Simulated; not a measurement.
# Calculated records

```json
{"subject": "Ta2NOS MXene monolayer in a perpendicular field", "lattice_ang": [[3.1554, -0.0, 0.0], [-1.5777, 2.7326, -0.0], [0.0, 0.0, 22.9591]], "atoms": [["S", 0.3333, 0.6667, 0.392], ["Ta", 0.6667, 0.3333, 0.4622], ["N", 0.0, 0.0, 0.5153], ["Ta", 0.3333, 0.6667, 0.5633], ["O", 0.6667, 0.3333, 0.608]], "method": "plane-wave DFT, LDA, built-in PAW (and 1 further level or step)", "program": "unnamed code", "settings_of_one_run": "cutoff 420 eV, 18×18×1 k-mesh, smearing width 0.05 eV, 1 layers, stack Ta2NOS MXene monolayer", "cost": "8 runs, 1.7 min in all on 4 threads of Intel Xeon 6975P-C (Granite Rapids), shared host (the runs of this entry)", "notes": "The program’s warnings: xc potential rough in thin density. There is no gap over 0.03 eV, with or without the field. The first relaxation ran with spin and lost its moment, and the later runs have none; other magnetic states were not tried. Spin-orbit coupling is left out, which matters for the bands of elements this heavy. The MXene’s terminations sit over the metal atoms of its far layer; the site over carbon or nitrogen, which some compounds prefer, was not run.", "results": {"gap_without_field": "none", "work_function_upper_face": "5.29 eV", "step_between_the_vacuum_levels": "-0.0497 eV", "equivalent_conductor_thickness_atoms_held": "6.45 Å"}}
```

[Logs are printed without paths, hosts, clocks, repeated set-up lines and the standing remarks that a program may print on its own settings, such as how far it seeks lower states.]

[Hosts, paths, dates, database ids (printed as entryN), source tags and the programs' standing remarks are cut or masked in the printed files.]

[Maps of the electrostatic potential energy from the program leave out the sawtooth potential of an applied field or a dipole correction, so their vacuum need not be flat; planar profiles and work functions include it.]
